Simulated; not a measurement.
# What BiCl3 (model cell, started as ReO3 type) distorts into, part 2 of 3

Aim: this structure of BiCl3 (model cell, started as ReO3 type) is to be tested for unstable modes, and one is followed downhill.

DFT PBE, scalar-relativistic, plane waves, PAW.

So far, highest frequency on the path or at a solved wavevector (cm⁻¹): step 2 (the dispersion) 296. Also lowest frequency on the path (cm⁻¹): step 2 -96.9.

The structure was built from a prototype and need not be the compound's stable phase.

## (6) Relaxation from the frozen mode

Starting from the lowest point found, all atoms and the cell are let go, so that strain and other modes of the same symmetry can join in.

Contents of input.yaml:

```yaml
crystal:
  lattice:
    - [5.4453001121, 0.0, 0.0]
    - [0.0, 5.4453001121, 0.0]
    - [0.0, 0.0, 10.8906002242]
  atoms:
    - { symbol: Bi, position: [0.0035058694, 0.0035058694, 0.0] }
    - { symbol: Bi, position: [-0.0035058694, -0.0035058694, 0.5] }
    - { symbol: Cl, position: [0.4856834513, -0.0032982754, 0.0] }
    - { symbol: Cl, position: [0.5143165487, 0.0032982754, 0.5] }
    - { symbol: Cl, position: [-0.0032982754, 0.4856834513, 0.0] }
    - { symbol: Cl, position: [0.0032982754, 0.5143165487, 0.5] }
    - { symbol: Cl, position: [0.0, 0.0, 0.25] }
    - { symbol: Cl, position: [0.0, 0.0, 0.75] }
kpoints:
  mp_grid: { grid: [6, 6, 4] }
hamiltonian:
  xc: pbe
scf:
  occupations: { method: fixed }
output:
  forces: true
  stress: true
  eigenvalues: true
relax:
  adjacent_minimum: "off"
  f_tol: 0.002
  max_steps: 120
  cell: { stress_tol: 0.03 }
```

On the command line:

```sh
dft run input.yaml --threads 4 --pin off --max-ram 7168MiB --backend cpu --events-out ev --progress --plain --runs-dir out
```

Numbers of over 12 decimals in the logs are rounded to 6 here.

Log:

```text
[...]
Crystal: 8 atoms, lattice volume = 322.920 Å³
Basis set: ecut = 420 eV, 6297 PW (Γ), exchange–correlation on 80×80×150 points (8 copies of the dense FFT grid, shifted against one another)
Bands: 44, of which v1, the nominal top of the filled ones, is band 36 counted from 1 (35 counted from 0)
Symmetry: 8 space group operations
[...]
k-points: 39 of 144
[...]
SCF iter   1: F=—  HF=-31277.433260 eV  |F-HF|=—  |Δ(HF+E_count)|=         —  Δρ=1.38e-3  dr2=1.37e-2  ethr=1.77e-3  ⟨swp⟩=5.1  Hψ=6394  notcnv=0  defer=202
[...]
SCF iter   6: F=-31277.438319 eV  HF=-31277.438319 eV  |F-HF|=9.67e-9  |Δ(HF+E_count)|=   1.53e-7  Δρ=3.34e-6  dr2=4.30e-8  ethr=1.39e-10  ⟨swp⟩=16.7  Hψ=11323  notcnv=0
SCF 1 converged in 6 iterations: F = -31277.438319 eV  dr2 = 4.30e-8
[...]
relax step   1: F+E_penalty+E_count = -31277.43831925 eV  Δ(F+E_penalty+E_count) = +0.000e0 eV  max|allowed force component| = 5.057e-2 eV/Å  Δτ_max = 0.0000 Å  P = +0.123 GPa  Ω = 322.920 Å³  (6 SCF iters, dr2 threshold 1.00e-7 eV, accepted)
Crystal: 8 atoms, lattice volume = 324.634 Å³
Basis set: ecut = 420 eV, 6353 PW (Γ), exchange–correlation on 80×80×150 points (8 copies of the dense FFT grid, shifted against one another)
[...]
iter 1 solved again at ethr=1.03e-5 eV; its pass at ethr=3.10e-3 eV (dr2=7.39e-3 eV) is discarded
[...]
SCF iter   6: F=-31277.443457 eV  HF=-31277.443457 eV  |F-HF|=3.06e-9  |Δ(HF+E_count)|=   2.90e-7  Δρ=1.95e-6  dr2=1.98e-8  ethr=2.22e-10  ⟨swp⟩=14.3  Hψ=9793  notcnv=0
SCF 2 converged in 6 iterations: F = -31277.443457 eV  dr2 = 1.98e-8
[...]
relax step   2: F+E_penalty+E_count = -31277.44345697 eV  Δ(F+E_penalty+E_count) = -5.138e-3 eV  max|allowed force component| = 6.493e-2 eV/Å  Δτ_max = 0.0332 Å  P = -0.036 GPa  Ω = 324.634 Å³  energy of the carried Pulay correction = -1.157e-4 eV  (6 SCF iters, dr2 threshold 1.60e-7 eV, accepted)
Crystal: 8 atoms, lattice volume = 325.055 Å³
Basis set: ecut = 420 eV, 6361 PW (Γ), exchange–correlation on 80×80×150 points (8 copies of the dense FFT grid, shifted against one another)
[...]
SCF iter   6: F=-31277.447229 eV  HF=-31277.447229 eV  |F-HF|=4.73e-10  |Δ(HF+E_count)|=   2.64e-7  Δρ=2.29e-6  dr2=2.62e-8  ethr=3.66e-10  ⟨swp⟩=14.5  Hψ=9840  notcnv=0
SCF 3 converged in 6 iterations: F = -31277.447229 eV  dr2 = 2.62e-8
relax step   3: F+E_penalty+E_count = -31277.44722862 eV  Δ(F+E_penalty+E_count) = -3.772e-3 eV  max|allowed force component| = 6.620e-2 eV/Å  Δτ_max = 0.0312 Å  P = -0.039 GPa  Ω = 325.055 Å³  energy of the carried Pulay correction = -1.441e-4 eV  (6 SCF iters, dr2 threshold 2.63e-7 eV, accepted)
[... from here on, the SCF cycles and remarks between the steps are left out ...]
relax step   4: F+E_penalty+E_count = -31277.45467342 eV  Δ(F+E_penalty+E_count) = -7.445e-3 eV  max|allowed force component| = 7.518e-2 eV/Å  Δτ_max = 0.0563 Å  P = -0.012 GPa  Ω = 326.988 Å³  energy of the carried Pulay correction = -2.737e-4 eV  (6 SCF iters, dr2 threshold 2.74e-7 eV, accepted)
relax step   5: F+E_penalty+E_count = -31277.46249863 eV  Δ(F+E_penalty+E_count) = -7.825e-3 eV  max|allowed force component| = 8.417e-2 eV/Å  Δτ_max = 0.0308 Å  P = -0.142 GPa  Ω = 332.176 Å³  energy of the carried Pulay correction = -6.179e-4 eV  (5 SCF iters, dr2 threshold 3.53e-7 eV, accepted)
relax step   6: F+E_penalty+E_count = -31277.46922109 eV  Δ(F+E_penalty+E_count) = -6.722e-3 eV  max|allowed force component| = 3.532e-3 eV/Å  Δτ_max = 0.0430 Å  P = +0.010 GPa  Ω = 336.049 Å³  energy of the carried Pulay correction = -8.714e-4 eV  (6 SCF iters, dr2 threshold 4.43e-7 eV, accepted)
relax step   7: F+E_penalty+E_count = -31277.46938478 eV  Δ(F+E_penalty+E_count) = -1.637e-4 eV  max|allowed force component| = 4.893e-3 eV/Å  Δτ_max = 0.0138 Å  P = -0.027 GPa  Ω = 337.318 Å³  energy of the carried Pulay correction = -9.538e-4 eV  (7 SCF iters, dr2 threshold 7.80e-10 eV, accepted)
relax step   8: F+E_penalty+E_count = -31277.46952655 eV  Δ(F+E_penalty+E_count) = -1.418e-4 eV  max|allowed force component| = 7.081e-4 eV/Å  Δτ_max = 0.0060 Å  P = -0.000 GPa  Ω = 336.617 Å³  energy of the carried Pulay correction = -9.083e-4 eV  (5 SCF iters, dr2 threshold 5.50e-9 eV, accepted)
relax step   9: F+E_penalty+E_count = -31277.46952404 eV  Δ(F+E_penalty+E_count) = +2.516e-6 eV  max|allowed force component| = 2.159e-3 eV/Å  Δτ_max = 0.0037 Å  P = +0.005 GPa  Ω = 336.675 Å³  energy of the carried Pulay correction = -9.120e-4 eV  (7 SCF iters, accepted)
relax step  10: F+E_penalty+E_count = -31277.46952710 eV  Δ(F+E_penalty+E_count) = -3.067e-6 eV  max|allowed force component| = 4.608e-4 eV/Å  Δτ_max = 0.0014 Å  P = -0.002 GPa  Ω = 336.681 Å³  energy of the carried Pulay correction = -9.124e-4 eV  (6 SCF iters, dr2 threshold 2.91e-10 eV, accepted)
[...]
SCF iter   7: F=-31277.470506 eV  HF=-31277.470506 eV  |F-HF|=1.82e-11  |Δ(HF+E_count)|=  2.84e-10  Δρ=4.15e-8  dr2=1.20e-11  ethr=1.00e-12  ⟨swp⟩=17.7  Hψ=13829  notcnv=0
SCF 11 converged in 7 iterations: F = -31277.470506 eV  dr2 = 1.20e-11
relax step  11: F+E_penalty+E_count = -31277.47050576 eV  Δ(F+E_penalty+E_count) = -9.787e-4 eV  max|allowed force component| = 5.761e-4 eV/Å  Δτ_max = 0.0000 Å  P = -0.002 GPa  Ω = 336.681 Å³  stress off target by 4.41e-3 GPa  SCF on the basis re-selected at this cell (its energy is not comparable with the rows above)  (7 SCF iters)
basis re-selected at this cell: Δ(F+E_penalty+E_count) = -9.787e-4 eV, ΔP = +0.000 GPa vs the last step (what re-selecting the basis moved, of the pressure what is left beyond the Pulay correction that the steps carried, after the strain that the cell walked since its last selection, with what the two solves' SCF thresholds leave and, on support functions, any second-order correction that the steps lacked; it is no m [...]
SCF converged after 7 iterations
Free energy (F): -31277.470506 eV
[...]
Internal energy: -31277.470506 eV  (E = F + TS)
E sigma→0 (E₀):  -31277.470506 eV
Fermi energy:    0.108175 eV
[...]
--- Forces (eV/Å), atoms counted from 1 ---
  atom   1  Bi     0.00048368     0.00048368     0.00000000
  atom   2  Bi    -0.00048368    -0.00048368     0.00000000
  atom   3  Cl    -0.00057607     0.00013414     0.00000000
  atom   4  Cl     0.00057607    -0.00013414     0.00000000
  atom   5  Cl     0.00013414    -0.00057607     0.00000000
  atom   6  Cl    -0.00013414     0.00057607     0.00000000
  atom   7  Cl    -0.00000000    -0.00000000    -0.00000000
  atom   8  Cl    -0.00000000    -0.00000000    -0.00000000
  max |Σ_I F_I| component: 3.00e-29 eV/Å
--- Stress (GPa, compression-positive) ---
       -0.000827       0.000990       0.000000
        0.000990      -0.000827       0.000000
        0.000000       0.000000      -0.004412
  P = ⅓ Tr σ = -0.0020 GPa (-0.020 kbar)
--- Band table (eV; the first three rows and the last of 39) ---
  k-point 0: bands = [... 32 lower, -1.1912, -1.1526, -1.1331, -1.0054, 2.5728, 5.1569, 5.4626, 5.6046, ... 4 higher]
  k-point 1: bands = [... 32 lower, -1.1926, -1.1563, -1.1418, -1.1305, 3.1814, 5.1989, 5.5189, 5.5226, ... 4 higher]
  k-point 2: bands = [... 32 lower, -1.2011, -1.2011, -1.1561, -1.1561, 4.4262, 4.4262, 5.3600, 5.3600, ... 4 higher]
  k-point 38: bands = [... 32 lower, -0.8474, -0.8474, -0.5779, -0.5779, 2.1301, 2.1301, 2.3111, 2.3111, ... 4 higher]
--- Relaxed structure (10 steps of the walk, 10 accepted, 1 SCFs on fresh bases) ---
  F+E_penalty+E_count = -31277.47050576 eV   max|allowed force component| = 5.761e-4 eV/Å   (the final SCF, on the basis selected at the relaxed cell)
  cell:  # Å, volume = 336.6810 Å³
    - [5.563368, 0.141089, 0.0]
    - [0.141089, 5.563368, 0.0]
    - [0.0, 0.0, 10.884848]
  atoms:
    - { symbol: Bi, position: [0.019414, 0.019414, 0] }
    - { symbol: Bi, position: [-0.019414, -0.019414, 0.5] }
    - { symbol: Cl, position: [0.476457, -0.022685, 0] }
    - { symbol: Cl, position: [0.523543, 0.022685, 0.5] }
    - { symbol: Cl, position: [-0.022685, 0.476457, 0] }
    - { symbol: Cl, position: [0.022685, 0.523543, 0.5] }
    - { symbol: Cl, position: [0, 1.5057533580567995e-19, 0.25] }
    - { symbol: Cl, position: [0, 1.5057533580567995e-19, 0.750000] }
```

The job ended after 78 s (4 threads of Arm Neoverse V2, shared host; peak memory 0.96 GiB; 5.1 min of CPU time).

The steps of the relaxation:

| step | energy less that of the first step (eV) | largest force component (eV/Å) | pressure (GPa) | volume (Å³) |
| --- | --- | --- | --- | --- |
| 1 | 0.0000 | 0.0506 | 0.12 | 322.92 |
| 2 | -0.0051 | 0.0649 | -0.04 | 324.63 |
| 3 | -0.0089 | 0.0662 | -0.04 | 325.05 |
| 4 | -0.0164 | 0.0752 | -0.01 | 326.99 |
| 5 | -0.0242 | 0.0842 | -0.14 | 332.18 |
| 6 | -0.0309 | 0.0035 | 0.01 | 336.05 |
| 7 | -0.0311 | 0.0049 | -0.03 | 337.32 |
| 8 | -0.0312 | 0.0007 | 0.00 | 336.62 |
| 9 | -0.0312 | 0.0022 | 0.00 | 336.67 |
| 10 | -0.0312 | 0.0005 | 0.00 | 336.68 |
| 11* | -0.0322 | 0.0006 | 0.00 | 336.68 |

Relaxation steps marked * repeat the geometry before them on a plane-wave basis chosen anew for their cell, so energy and pressure can jump there.

Forces are held to the 8 operations that the run works with; a distortion that breaks them can't arise in this run.

| conventional cell, symmetrised | before | after | change |
| --- | --- | --- | --- |
| a (Å) | 7.701 | 7.668 | -0.4 % |
| b (Å) | 7.701 | 8.067 | +4.8 % |
| c (Å) | 10.891 | 10.885 | -0.1 % |
| volume (Å³/atom) | 40.37 | 42.09 | +4.3 % |

The atoms that moved most (Å, as changes of fractional coordinates times the final cell):

| atom | dx | dy | dz | length |
| --- | --- | --- | --- | --- |
| Bi2 | -0.091 | -0.091 | 0.000 | 0.128 |
| Bi1 | 0.091 | 0.091 | 0.000 | 0.128 |
| Cl3 | -0.054 | -0.109 | 0.000 | 0.122 |
| Cl5 | -0.109 | -0.054 | 0.000 | 0.122 |
| Cl6 | 0.109 | 0.054 | 0.000 | 0.122 |
| Cl4 | 0.054 | 0.109 | 0.000 | 0.122 |

Numbers from this step:

```yaml
pressure: -0.002022 GPa
gap_on_the_k_mesh: 1.659 eV
volume_per_atom: 42.09 Å³
```

The distorted start has space group Cmcm; the relaxation ends in Cmcm.

## (7) The new phase in its own primitive cell

The relaxed structure is symmetrised, reduced to its primitive cell and relaxed tightly, as its phonons need.

Contents of input.yaml:

```yaml
crystal:
  lattice:
    - [3.8341305154, -4.0336603332, 0.0]
    - [3.8341305154, 4.0336603332, 0.0]
    - [0.0, 0.0, 10.884848157]
  atoms:
    - { symbol: Bi, position: [0.9805858075, 0.0194141925, 0.75] }
    - { symbol: Bi, position: [0.0194141925, 0.9805858075, 0.25] }
    - { symbol: Cl, position: [0.0226847816, 0.4764572587, 0.75] }
    - { symbol: Cl, position: [0.9773152184, 0.5235427413, 0.25] }
    - { symbol: Cl, position: [0.5235427413, 0.9773152184, 0.75] }
    - { symbol: Cl, position: [0.4764572587, 0.0226847816, 0.25] }
    - { symbol: Cl, position: [0.0, 0.0, 0.0] }
    - { symbol: Cl, position: [0.0, 0.0, 0.5] }
kpoints:
  mp_grid: { grid: [4, 4, 4] }
hamiltonian:
  xc: pbe
scf:
  occupations: { method: fixed }
output:
  forces: true
  stress: true
  eigenvalues: true
relax:
  adjacent_minimum: "off"
  f_tol: 0.001
  max_steps: 60
  cell: { stress_tol: 0.01 }
```

Log:

```text
[...]
Crystal: 8 atoms, lattice volume = 336.681 Å³
Basis set: ecut = 420 eV, 6593 PW (Γ), exchange–correlation on 80×80×150 points (8 copies of the dense FFT grid, shifted against one another)
Bands: 44, of which v1, the nominal top of the filled ones, is band 36 counted from 1 (35 counted from 0)
Symmetry: 8 space group operations
[...]
k-points: 21 of 64
[...]
- { symbol: Bi, position: [0.022196, 0.977804, 0.25] }
    - { symbol: Cl, position: [0.026424, 0.472864, 0.75] }
    - { symbol: Cl, position: [0.973576, 0.527136, 0.25] }
    - { symbol: Cl, position: [0.527136, 0.973576, 0.75] }
    - { symbol: Cl, position: [0.472864, 0.026424, 0.25] }
    - { symbol: Cl, position: [1.0086603436222407e-19, -1.150048615113097e-19, 0] }
    - { symbol: Cl, position: [1.0086603436222407e-19, -1.150048615113097e-19, 0.5] }
[key lines of the parts left out:]
SCF converged after 7 iterations
Free energy (F): -31277.448024 eV
Fermi energy:    -0.062092 eV
P = ⅓ Tr σ = -0.0007 GPa (-0.007 kbar)
```

The job ended after 62 s (4 threads; peak memory 0.84 GiB).

Step by step:

| step | energy less that of the first step (eV) | largest force component (eV/Å) | pressure (GPa) | volume (Å³) |
| --- | --- | --- | --- | --- |
| 1 | 0.0000 | 0.0470 | 0.04 | 336.68 |
| 2 | -0.0014 | 0.0474 | 0.00 | 338.18 |
| 3 | 0.0272 | 0.4411 | 0.67 | 343.92 |
| 4 | -0.0030 | 0.0204 | -0.03 | 341.13 |
| 5 | -0.0035 | 0.0025 | 0.01 | 341.72 |
| 6 | -0.0035 | 0.0032 | 0.01 | 342.23 |
| 7 | -0.0035 | 0.0010 | 0.00 | 342.38 |
| 8* | -0.0039 | 0.0010 | 0.00 | 342.38 |
| 9 | -0.0039 | 0.0018 | 0.00 | 342.38 |
| 10 | -0.0039 | 0.0048 | -0.01 | 342.38 |
| 11 | -0.0039 | 0.0014 | 0.00 | 342.38 |
| 12 | -0.0039 | 0.0041 | 0.01 | 342.38 |
| 13 | -0.0039 | 0.0017 | 0.00 | 342.38 |
| 14 | -0.0039 | 0.0005 | 0.00 | 342.38 |
| 15* | -0.0039 | 0.0005 | 0.00 | 342.38 |

Relaxation steps marked * repeat the geometry before them on a plane-wave basis chosen anew for their cell, so energy and pressure can jump there. Relaxation steps 3, 10, 12, 13 were tried and not accepted.

Forces are held to the 8 operations that the run works with; a distortion that breaks them can't arise in this run.

| conventional cell, symmetrised | before | after | change |
| --- | --- | --- | --- |
| a (Å) | 7.668 | 7.660 | -0.1 % |
| b (Å) | 8.067 | 8.212 | +1.8 % |
| c (Å) | 10.885 | 10.886 | +0.0 % |
| volume (Å³/atom) | 42.09 | 42.80 | +1.7 % |

The atoms that moved most (Å, as changes of fractional coordinates times the final cell):

| atom | dx | dy | dz | length |
| --- | --- | --- | --- | --- |
| Cl4 | -0.001 | 0.030 | 0.000 | 0.030 |
| Cl5 | -0.001 | -0.030 | 0.000 | 0.030 |
| Cl3 | 0.001 | -0.030 | 0.000 | 0.030 |
| Cl6 | 0.001 | 0.030 | 0.000 | 0.030 |
| Bi1 | 0.000 | 0.023 | 0.000 | 0.023 |
| Bi2 | 0.000 | -0.023 | 0.000 | 0.023 |

Final coordinates:

```cif
data_structure
_symmetry_space_group_name_H-M 'P 1'
_symmetry_Int_Tables_number 1
_cell_length_a 5.6149
_cell_length_b 5.6149
_cell_length_c 10.8864
_cell_angle_alpha 90.000
_cell_angle_beta 90.000
_cell_angle_gamma 93.988
_cell_volume 342.38
loop_
_atom_site_label
_atom_site_type_symbol
_atom_site_fract_x
_atom_site_fract_y
_atom_site_fract_z
_atom_site_occupancy
Bi1 Bi 0.97780 0.02220 0.75000 1
Bi2 Bi 0.02220 0.97780 0.25000 1
Cl3 Cl 0.02642 0.47286 0.75000 1
Cl4 Cl 0.97358 0.52714 0.25000 1
Cl5 Cl 0.52714 0.97358 0.75000 1
Cl6 Cl 0.47286 0.02642 0.25000 1
Cl7 Cl 0.00000 0.00000 0.00000 1
Cl8 Cl 0.00000 0.00000 0.50000 1
```

This step gave:

| Property | Result |
| --- | --- |
| pressure | -7.32e-4 GPa |
| gap on the k-mesh | 1.769 eV |
| volume per atom | 42.80 Å³ |
| direct gap on mesh | 1.769 eV |

The largest force component left is 0.46 meV/Å and the pressure is -0.001 GPa, within the tolerances set. The cell now holds 42.80 Å³/atom.

(Part 2 of 3 ends here.)

[Logs are printed without paths, hosts, clocks, repeated set-up lines and the standing remarks that a program may print on its own settings, such as how far it seeks lower states.]

[Hosts, paths, dates, database ids (printed as entryN), source tags and the programs' standing remarks are cut or masked in the printed files.]
